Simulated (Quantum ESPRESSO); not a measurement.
# ZrC (invented, zincblende type): deformation potentials from strained cells, part 2 of 3

What does a small strain do to the gap and valleys of ZrC (invented, zincblende type)? The cell was relaxed beforehand at this level; its volume lies 28.0 % under that of the starting entry.

Quantum ESPRESSO 7.5; DFT PBE, scalar-relativistic, plane waves, PseudoDojo stringent norm-conserving pseudopotentials.

So far. Step 6 (Ground state of the strained cell: uniform, -1 %): The run ends at a pressure of 4.56 GPa.

## (8) Ground state of the strained cell: along z, +1 %

A stretch along z lowers the symmetry: it can split degenerate edges and shift valleys on the z axis against those on x and y.

The cell differs from the one that the last finished run ended in (a 3.564 → 3.618 Å, b 3.564 → 3.618 Å, c 3.564 → 3.600 Å, γ 60.0 → 59.7°).

File scf.in:

```
&control
   calculation = 'scf'
   prefix = 'x'
   outdir = './tmp'
   pseudo_dir = './pseudo'
   tprnfor = .true.
   tstress = .true.
/
&system
   ibrav = 0
   nat = 2
   ntyp = 2
   ecutwfc = 82.0
   occupations = 'fixed'
   nbnd = 10
/
&electrons
   conv_thr = 1.0d-10
   mixing_beta = 0.7
   electron_maxstep = 100
/
ATOMIC_SPECIES
 Zr     91.2240  Zr.upf
 C      12.0110  C.upf
CELL_PARAMETERS angstrom
     0.000000000    2.545836114    2.571294475
     2.545836114    0.000000000    2.571294475
     2.545836114    2.545836114    0.000000000
ATOMIC_POSITIONS crystal
 Zr     0.000000000   0.000000000   0.000000000
 C      0.250000000   0.250000000   0.250000000
K_POINTS automatic
 8 8 8 0 0 0
```

The run is started by

```sh
OMP_NUM_THREADS=1 mpirun -n 4 pw.x -nk 4 -in scf.in > scf.out
```

What it wrote:

```text
[banner, memory and clock lines left out]
Program PWSCF v.7.5

     Message from routine setup:
     using ibrav=0 with symmetry is DISCOURAGED, use correct ibrav instead

     G-vector sticks info

     bravais-lattice index     =            0
     lattice parameter (alat)  =       6.8378  a.u.
     unit-cell volume          =     224.9258 (a.u.)^3
     number of atoms/cell      =            2
     number of atomic types    =            2
     number of electrons       =        16.00
[...]
atom    2 type  2   force =     0.00000000    0.00000000    0.00000000

     Total force =     0.000000     Total SCF correction =     0.000000

     Computing stress (Cartesian axis) and pressure

          total   stress  (Ry/bohr**3)                   (kbar)     P=      -15.34
  -0.00009254  -0.00000000   0.00000000          -13.61       -0.00        0.00
  -0.00000000  -0.00009254   0.00000000           -0.00      -13.61        0.00
   0.00000000   0.00000000  -0.00012781            0.00        0.00      -18.80

     XML data file, charge density, pseudopotentials, collected wavefunctions
[key lines of the parts left out:]
!    total energy              =    -113.32528778 Ry
convergence has been achieved in  15 iterations
```

The job ended after 9.1 s (4 MPI ranks of Arm Neoverse V2, shared host; peak memory 0.33 GiB; 36 s of CPU time).

The run ends at a pressure of -1.53 GPa.

## (9) Strained cell: along z, +1 %

File bands.in:

```
&control
  verbosity = 'high'
   calculation = 'bands'
   prefix = 'x'
   outdir = './tmp'
   pseudo_dir = './pseudo'
/
&system
  nbnd = 15
   ibrav = 0
   nat = 2
   ntyp = 2
   ecutwfc = 82.0
   occupations = 'fixed'
/
&electrons
  diago_full_acc = .true.
  diago_thr_init = 1.0d-9
   conv_thr = 1.0d-10
   mixing_beta = 0.7
   electron_maxstep = 100
/
ATOMIC_SPECIES
 Zr     91.2240  Zr.upf
 C      12.0110  C.upf
CELL_PARAMETERS angstrom
     0.000000000    2.545836114    2.571294475
     2.545836114    0.000000000    2.571294475
     2.545836114    2.545836114    0.000000000
ATOMIC_POSITIONS crystal
 Zr     0.000000000   0.000000000   0.000000000
 C      0.250000000   0.250000000   0.250000000
K_POINTS crystal
 18
   0.000000000 -0.407232543  0.407232543 1
  -0.407232543  0.000000000  0.407232543 1
  -0.407232543  0.407232543  0.000000000 1
  -0.407232543  0.185534914 -0.407232543 1
  -0.407232543 -0.407232543  0.185534914 1
   0.185534914 -0.407232543 -0.407232543 1
  -0.095348746 -0.443939917  0.348591172 1
  -0.443939917 -0.095348746  0.348591172 1
  -0.095348746  0.348591172 -0.443939917 1
  -0.443939917  0.348591172 -0.095348746 1
   0.348591172 -0.095348746 -0.443939917 1
   0.348591172 -0.443939917 -0.095348746 1
   0.000000000  0.417706082  0.417706082 1
   0.417706082  0.000000000  0.417706082 1
   0.417706082  0.417706082  0.000000000 1
   0.000000000  0.500000000  0.500000000 1
   0.500000000  0.000000000  0.500000000 1
   0.500000000  0.500000000  0.000000000 1
```

The run is started by

```sh
OMP_NUM_THREADS=1 mpirun -n 4 pw.x -nk 4 -in bands.in > bands.out
```

What it wrote:

```text
[banner, memory and clock lines left out]
Program PWSCF v.7.5

     Atomic positions and unit cell read from directory:
     ./tmp/x.save/

     Message from routine setup:
     using ibrav=0 with symmetry is DISCOURAGED, use correct ibrav instead

     G-vector sticks info

     bravais-lattice index     =            0
     lattice parameter (alat)  =       6.8378  a.u.
     unit-cell volume          =     224.9258 (a.u.)^3
     number of atoms/cell      =            2
     number of atomic types    =            2
     number of electrons       =        16.00
[...]
-37.3374 -15.6580 -15.4926 -15.4236   2.4640   7.4356  10.3316  10.3932
    11.1112  14.3884  14.6110  16.5848  16.9009  22.2381  23.1923

          k = 0.1319-0.7107 0.1305 (  2834 PWs)   bands (ev):

   -37.3363 -15.6598 -15.4953 -15.4286   2.4569   7.4404  10.2973  10.3801
    11.1438  14.3826  14.6613  16.5883  16.9113  22.2888  23.2727

     [... levels at further points cut ...]
          k = 0.0000 0.0000 0.7036 (  2818 PWs)   bands (ev):

   -37.3373 -15.6932 -15.4401 -15.4401   2.4650   7.0402  10.6565  10.6565
    11.2337  15.0437  15.1648  15.7511  15.7511  22.6585  22.9850

     XML data file, pseudopotentials, collected wavefunctions
```

Run time: 2.4 s. Hardware: 4 MPI ranks; peak memory 0.33 GiB; 9.1 s of CPU time.

From the highest filled level of the list; bands 1 to 8 are filled. Levels at the listed points:

| k1 | k2 | k3 | band 6 (eV) | band 7 (eV) | band 8 (eV) | band 9 (eV) | band 10 (eV) | band 11 (eV) |
| --- | --- | --- | --- | --- | --- | --- | --- | --- |
| 0 | -0.4072 | 0.4072 | -3.216 | -0.3592 | -0.2764 | 0.4872 | 3.726 | 4.005 |
| -0.4072 | 0 | 0.4072 | -3.216 | -0.3592 | -0.2764 | 0.4872 | 3.726 | 4.005 |
| -0.4072 | 0.4072 | 0 | -3.221 | -0.325 | -0.2633 | 0.4547 | 3.732 | 3.954 |
| -0.4072 | 0.1855 | -0.4072 | -3.216 | -0.3592 | -0.2764 | 0.4872 | 3.726 | 4.005 |
| -0.4072 | -0.4072 | 0.1855 | -3.221 | -0.325 | -0.2633 | 0.4547 | 3.732 | 3.954 |
| 0.1855 | -0.4072 | -0.4072 | -3.216 | -0.3592 | -0.2764 | 0.4872 | 3.726 | 4.005 |
| -0.0953 | -0.4439 | 0.3486 | -3.026 | -0.7861 | -0.083 | 0.4712 | 3.326 | 4.251 |
| -0.4439 | -0.0953 | 0.3486 | -3.026 | -0.7861 | -0.083 | 0.4712 | 3.326 | 4.251 |
| -0.0953 | 0.3486 | -0.4439 | -3.029 | -0.805 | -0.1276 | 0.5004 | 3.341 | 4.334 |
| -0.4439 | 0.3486 | -0.0953 | -3.031 | -0.7739 | -0.073 | 0.4507 | 3.314 | 4.261 |
| 0.3486 | -0.0953 | -0.4439 | -3.029 | -0.805 | -0.1276 | 0.5004 | 3.341 | 4.334 |
| 0.3486 | -0.4439 | -0.0953 | -3.031 | -0.7739 | -0.073 | 0.4507 | 3.314 | 4.261 |
| 0 | 0.4177 | 0.4177 | -3.592 | -0.3035 | -0.251 | 0.618 | 4.265 | 4.998 |
| 0.4177 | 0 | 0.4177 | -3.592 | -0.3035 | -0.251 | 0.618 | 4.265 | 4.998 |
| 0.4177 | 0.4177 | 0 | -3.598 | -0.2456 | -0.2456 | 0.5569 | 4.283 | 4.932 |
| 0 | 0.5 | 0.5 | -3.609 | -0.0522 | -0.0133 | 0.6436 | 4.354 | 4.584 |
| 0.5 | 0 | 0.5 | -3.609 | -0.0522 | -0.0133 | 0.6436 | 4.354 | 4.584 |
| 0.5 | 0.5 | 0 | -3.616 | 0 | 0 | 0.5771 | 4.387 | 4.508 |

## (10) Ground state of the strained cell: along z, -1 %

The same strain reversed: the difference of the two runs gives the linear term.

The cell differs from the one that the last finished run ended in (a 3.618 → 3.582 Å, b 3.618 → 3.582 Å, α 60.2 → 59.8°, β 60.2 → 59.8°, γ 59.7 → 60.3°).

Edit scf.in of step 8 so:

```diff
@@ -25,4 +25,4 @@
 CELL_PARAMETERS angstrom
-     0.000000000    2.545836114    2.571294475
-     2.545836114    0.000000000    2.571294475
+     0.000000000    2.545836114    2.520377753
+     2.545836114    0.000000000    2.520377753
      2.545836114    2.545836114    0.000000000
```

The run is started by

```sh
OMP_NUM_THREADS=1 mpirun -n 4 pw.x -nk 4 -in scf.in > scf.out
```

What it wrote:

```text
[banner, memory and clock lines left out]
Program PWSCF v.7.5

     Message from routine setup:
     using ibrav=0 with symmetry is DISCOURAGED, use correct ibrav instead

     G-vector sticks info

     bravais-lattice index     =            0
     lattice parameter (alat)  =       6.7698  a.u.
     unit-cell volume          =     220.4718 (a.u.)^3
     number of atoms/cell      =            2
     number of atomic types    =            2
     number of electrons       =        16.00
[...]
atom    2 type  2   force =     0.00000000    0.00000000    0.00000000

     Total force =     0.000000     Total SCF correction =     0.000000

     Computing stress (Cartesian axis) and pressure

          total   stress  (Ry/bohr**3)                   (kbar)     P=       13.92
   0.00008460  -0.00000000   0.00000000           12.44       -0.00        0.00
  -0.00000000   0.00008460  -0.00000000           -0.00       12.44       -0.00
  -0.00000000   0.00000000   0.00011459           -0.00        0.00       16.86

     XML data file, charge density, pseudopotentials, collected wavefunctions
[key lines of the parts left out:]
!    total energy              =    -113.32530396 Ry
convergence has been achieved in  13 iterations
```

The job ended after 8.2 s (4 MPI ranks; peak memory 0.33 GiB; 32 s of CPU time).

The run ends at a pressure of 1.39 GPa.

## (11) Strained cell: along z, -1 %

Edit bands.in of step 9 so:

```diff
@@ -26,4 +26,4 @@
 CELL_PARAMETERS angstrom
-     0.000000000    2.545836114    2.571294475
-     2.545836114    0.000000000    2.571294475
+     0.000000000    2.545836114    2.520377753
+     2.545836114    0.000000000    2.520377753
      2.545836114    2.545836114    0.000000000
```

The run is started by

```sh
OMP_NUM_THREADS=1 mpirun -n 4 pw.x -nk 4 -in bands.in > bands.out
```

What it wrote:

```text
[banner, memory and clock lines left out]
Program PWSCF v.7.5

     Atomic positions and unit cell read from directory:
     ./tmp/x.save/

     Message from routine setup:
     using ibrav=0 with symmetry is DISCOURAGED, use correct ibrav instead

     G-vector sticks info

     bravais-lattice index     =            0
     lattice parameter (alat)  =       6.7698  a.u.
     unit-cell volume          =     220.4718 (a.u.)^3
     number of atoms/cell      =            2
     number of atomic types    =            2
     number of electrons       =        16.00
[...]
-36.9823 -15.3407 -15.1634 -15.0928   2.7147   7.6472  10.5640  10.6659
    11.4267  14.7322  15.0413  17.0034  17.3365  22.7894  23.7845

          k = 0.1305-0.7036 0.1319 (  2779 PWs)   bands (ev):

   -36.9836 -15.3396 -15.1608 -15.0867   2.7234   7.6432  10.5947  10.6802
    11.3933  14.7359  14.9909  16.9926  17.3359  22.7351  23.7139

     [... levels at further points cut ...]
          k = 0.0000 0.0000 0.7107 (  2762 PWs)   bands (ev):

   -36.9818 -15.3781 -15.1110 -15.1110   2.7089   7.2461  10.9016  10.9016
    11.6091  15.4121  15.6090  16.1421  16.1421  23.2528  23.6319

     XML data file, pseudopotentials, collected wavefunctions
```

It took 2.3 s on 4 MPI ranks; peak memory 0.33 GiB.

From the highest filled level of the list; bands 1 to 8 are filled. Levels at the listed points:

```
     k1       k2       k3  band 6 (eV)  band 7 (eV)  band 8 (eV)  band 9 (eV)  band 10 (eV)  band 11 (eV)
      0  -0.4072   0.4072        -3.31      -0.3582      -0.2727       0.4404         3.783         4.038
-0.4072        0   0.4072        -3.31      -0.3582      -0.2727       0.4404         3.783         4.038
-0.4072   0.4072        0       -3.306      -0.3889       -0.287       0.4738         3.779         4.088
-0.4072   0.1855  -0.4072        -3.31      -0.3582      -0.2727       0.4404         3.783         4.038
-0.4072  -0.4072   0.1855       -3.306      -0.3889       -0.287       0.4738         3.779         4.088
 0.1855  -0.4072  -0.4072        -3.31      -0.3582      -0.2727       0.4404         3.783         4.038
-0.0953  -0.4439   0.3486       -3.117      -0.8178      -0.1184       0.4559         3.374         4.388
-0.4439  -0.0953   0.3486       -3.117      -0.8178      -0.1184       0.4559         3.374         4.388
-0.0953   0.3486  -0.4439       -3.114       -0.796      -0.0733       0.4257         3.357         4.303
-0.4439   0.3486  -0.0953       -3.113      -0.8281       -0.127       0.4764         3.385         4.379
 0.3486  -0.0953  -0.4439       -3.114       -0.796      -0.0733       0.4257         3.357         4.303
 0.3486  -0.4439  -0.0953       -3.113      -0.8281       -0.127       0.4764         3.385         4.379
      0   0.4177   0.4177       -3.694      -0.2998      -0.2456       0.5581         4.346         5.048
 0.4177        0   0.4177       -3.694      -0.2998      -0.2456       0.5581         4.346         5.048
 0.4177   0.4177        0       -3.689      -0.3038      -0.3038        0.622         4.342         5.102
      0      0.5      0.5       -3.714      -0.0395            0       0.5867          4.43         4.641
    0.5        0      0.5       -3.714      -0.0395            0       0.5867          4.43         4.641
    0.5      0.5        0       -3.707      -0.0513      -0.0513       0.6562         4.459         4.656
```

## (12) Ground state of the strained cell: shear along [111], +1 %

A shear along [111] gives the trigonal potential and C44. The ions follow it, since the sublattices can shift against each other.

The cell differs from the one that the last finished run ended in (a 3.582 → 3.637 Å, b 3.582 → 3.637 Å, c 3.600 → 3.637 Å, α 59.8 → 58.7°, β 59.8 → 58.7°, γ 60.3 → 58.7°).

File relax.in:

```
&control
   calculation = 'relax'
   prefix = 'x'
   outdir = './tmp'
   pseudo_dir = './pseudo'
   tprnfor = .true.
   tstress = .true.
   forc_conv_thr = 1.5d-04
   etot_conv_thr = 1.0d-06
   nstep = 40
/
&system
   ibrav = 0
   nat = 2
   ntyp = 2
   ecutwfc = 82.0
   occupations = 'fixed'
   nbnd = 10
/
&electrons
   conv_thr = 1.0d-10
   mixing_beta = 0.7
   electron_maxstep = 100
/
&ions
/
ATOMIC_SPECIES
 Zr     91.2240  Zr.upf
 C      12.0110  C.upf
CELL_PARAMETERS angstrom
     0.050916722    2.571294475    2.571294475
     2.571294475    0.050916722    2.571294475
     2.571294475    2.571294475    0.050916722
ATOMIC_POSITIONS crystal
 Zr     0.000000000   0.000000000   0.000000000
 C      0.250000000   0.250000000   0.250000000
K_POINTS automatic
 8 8 8 0 0 0
```

The run is started by

```sh
OMP_NUM_THREADS=1 mpirun -n 4 pw.x -nk 4 -in relax.in > relax.out
```

What it wrote:

```text
[banner, memory and clock lines left out]
Program PWSCF v.7.5

     Message from routine setup:
     using ibrav=0 with symmetry is DISCOURAGED, use correct ibrav instead

     G-vector sticks info

     bravais-lattice index     =            0
     lattice parameter (alat)  =       6.8724  a.u.
     unit-cell volume          =     222.6325 (a.u.)^3
     number of atoms/cell      =            2
     number of atomic types    =            2
     number of electrons       =        16.00
[...]
Gradient error          =      1.1E-05 Ry/Bohr

     bfgs converged in   5 scf cycles and   4 bfgs steps
     (criteria: energy <  1.0E-06 Ry, force <  1.5E-04 Ry/Bohr)

     End of BFGS Geometry Optimization

     Final energy             =    -113.3249101290 Ry

     File ./tmp/x.bfgs deleted, as requested
Begin final coordinates

ATOMIC_POSITIONS (crystal)
Zr               0.0014652229        0.0014652229        0.0014652229
C                0.2485347771        0.2485347771        0.2485347771
End final coordinates

     XML data file, charge density, pseudopotentials, collected wavefunctions
[key lines of the parts left out:]
!    total energy              =    -113.32491013 Ry
convergence has been achieved in   4 iterations
```

Wall time 29 s (4 MPI ranks); peak memory 0.33 GiB; 1.9 min of CPU time.

The relaxation ends 1.8 meV an atom lower, with a largest force of 5.0e-4 eV/Å.

## (13) Strained cell: shear along [111], +1 %

Edit bands.in of step 11 so:

```diff
@@ -26,8 +26,8 @@
 CELL_PARAMETERS angstrom
-     0.000000000    2.545836114    2.520377753
-     2.545836114    0.000000000    2.520377753
-     2.545836114    2.545836114    0.000000000
+     0.050916722    2.571294475    2.571294475
+     2.571294475    0.050916722    2.571294475
+     2.571294475    2.571294475    0.050916722
 ATOMIC_POSITIONS crystal
- Zr     0.000000000   0.000000000   0.000000000
- C      0.250000000   0.250000000   0.250000000
+ Zr     0.001465223   0.001465223   0.001465223
+ C      0.248534777   0.248534777   0.248534777
 K_POINTS crystal
```

The run is started by

```sh
OMP_NUM_THREADS=1 mpirun -n 4 pw.x -nk 4 -in bands.in > bands.out
```

What it wrote:

```text
[banner, memory and clock lines left out]
Program PWSCF v.7.5

     Atomic positions and unit cell read from directory:
     ./tmp/x.save/

     Message from routine setup:
     using ibrav=0 with symmetry is DISCOURAGED, use correct ibrav instead

     G-vector sticks info

     bravais-lattice index     =            0
     lattice parameter (alat)  =       6.8724  a.u.
     unit-cell volume          =     222.6325 (a.u.)^3
     number of atoms/cell      =            2
     number of atomic types    =            2
     number of electrons       =        16.00
[...]
-37.1569 -15.4985 -15.3236 -15.2610   2.5935   7.5513  10.3924  10.5869
    11.2774  14.4861  14.8822  16.7410  17.2028  22.4924  23.5291

          k = 0.1383-0.7170 0.1383 (  2790 PWs)   bands (ev):

   -37.1578 -15.5003 -15.3254 -15.2481   2.5906   7.5371  10.4791  10.4811
    11.2868  14.5965  14.8179  16.8381  17.0692  22.5202  23.3794

     [... levels at further points cut ...]
          k =-0.0071-0.0071 0.7144 (  2794 PWs)   bands (ev):

   -37.1570 -15.5359 -15.2791 -15.2646   2.5899   7.1465  10.7283  10.8049
    11.4472  15.2349  15.3641  15.9289  16.0048  22.9531  23.3084

     XML data file, pseudopotentials, collected wavefunctions
```

It took 2.3 s on 4 MPI ranks; peak memory 0.33 GiB; 8.9 s of CPU time.

From the highest filled level of the list; bands 1 to 8 are filled. Levels at the listed points:

```
     k1       k2       k3  band 6 (eV)  band 7 (eV)  band 8 (eV)  band 9 (eV)  band 10 (eV)  band 11 (eV)
      0  -0.4072   0.4072       -3.254      -0.4125      -0.2181       0.4725         3.681         4.077
-0.4072        0   0.4072       -3.254      -0.4125      -0.2181       0.4725         3.681         4.077
-0.4072   0.4072        0       -3.254      -0.4125      -0.2181       0.4725         3.681         4.077
-0.4072   0.1855  -0.4072       -3.268      -0.3258      -0.3239       0.4819         3.792         4.013
-0.4072  -0.4072   0.1855       -3.268      -0.3258      -0.3239       0.4819         3.792         4.013
 0.1855  -0.4072  -0.4072       -3.268      -0.3258      -0.3239       0.4819         3.792         4.013
-0.0953  -0.4439   0.3486       -3.065      -0.8075      -0.0849       0.4649         3.327         4.333
-0.4439  -0.0953   0.3486       -3.065      -0.8075      -0.0849       0.4649         3.327         4.333
-0.0953   0.3486  -0.4439       -3.065      -0.8075      -0.0849       0.4649         3.327         4.333
-0.4439   0.3486  -0.0953       -3.065      -0.8075      -0.0849       0.4649         3.327         4.333
 0.3486  -0.0953  -0.4439       -3.065      -0.8075      -0.0849       0.4649         3.327         4.333
 0.3486  -0.4439  -0.0953       -3.065      -0.8075      -0.0849       0.4649         3.327         4.333
      0   0.4177   0.4177       -3.641      -0.3168      -0.2429       0.6034         4.317         4.975
 0.4177        0   0.4177       -3.641      -0.3168      -0.2429       0.6034         4.317         4.975
 0.4177   0.4177        0       -3.641      -0.3168      -0.2429       0.6034         4.317         4.975
      0      0.5      0.5       -3.659      -0.0766            0       0.6423          4.43         4.559
    0.5        0      0.5       -3.659      -0.0766            0       0.6423          4.43         4.559
    0.5      0.5        0       -3.659      -0.0766            0       0.6423          4.43         4.559
```

[end of part 2 of 3]

[Launcher and loader lines and one remark on files are left out of these logs.]

[Logs are printed without paths, hosts, clocks, repeated set-up lines and the standing remarks that a program may print on its own settings, such as how far it seeks lower states.]

[Hosts, paths, dates, database ids (printed as entryN), source tags and the programs' standing remarks are cut or masked in the printed files.]
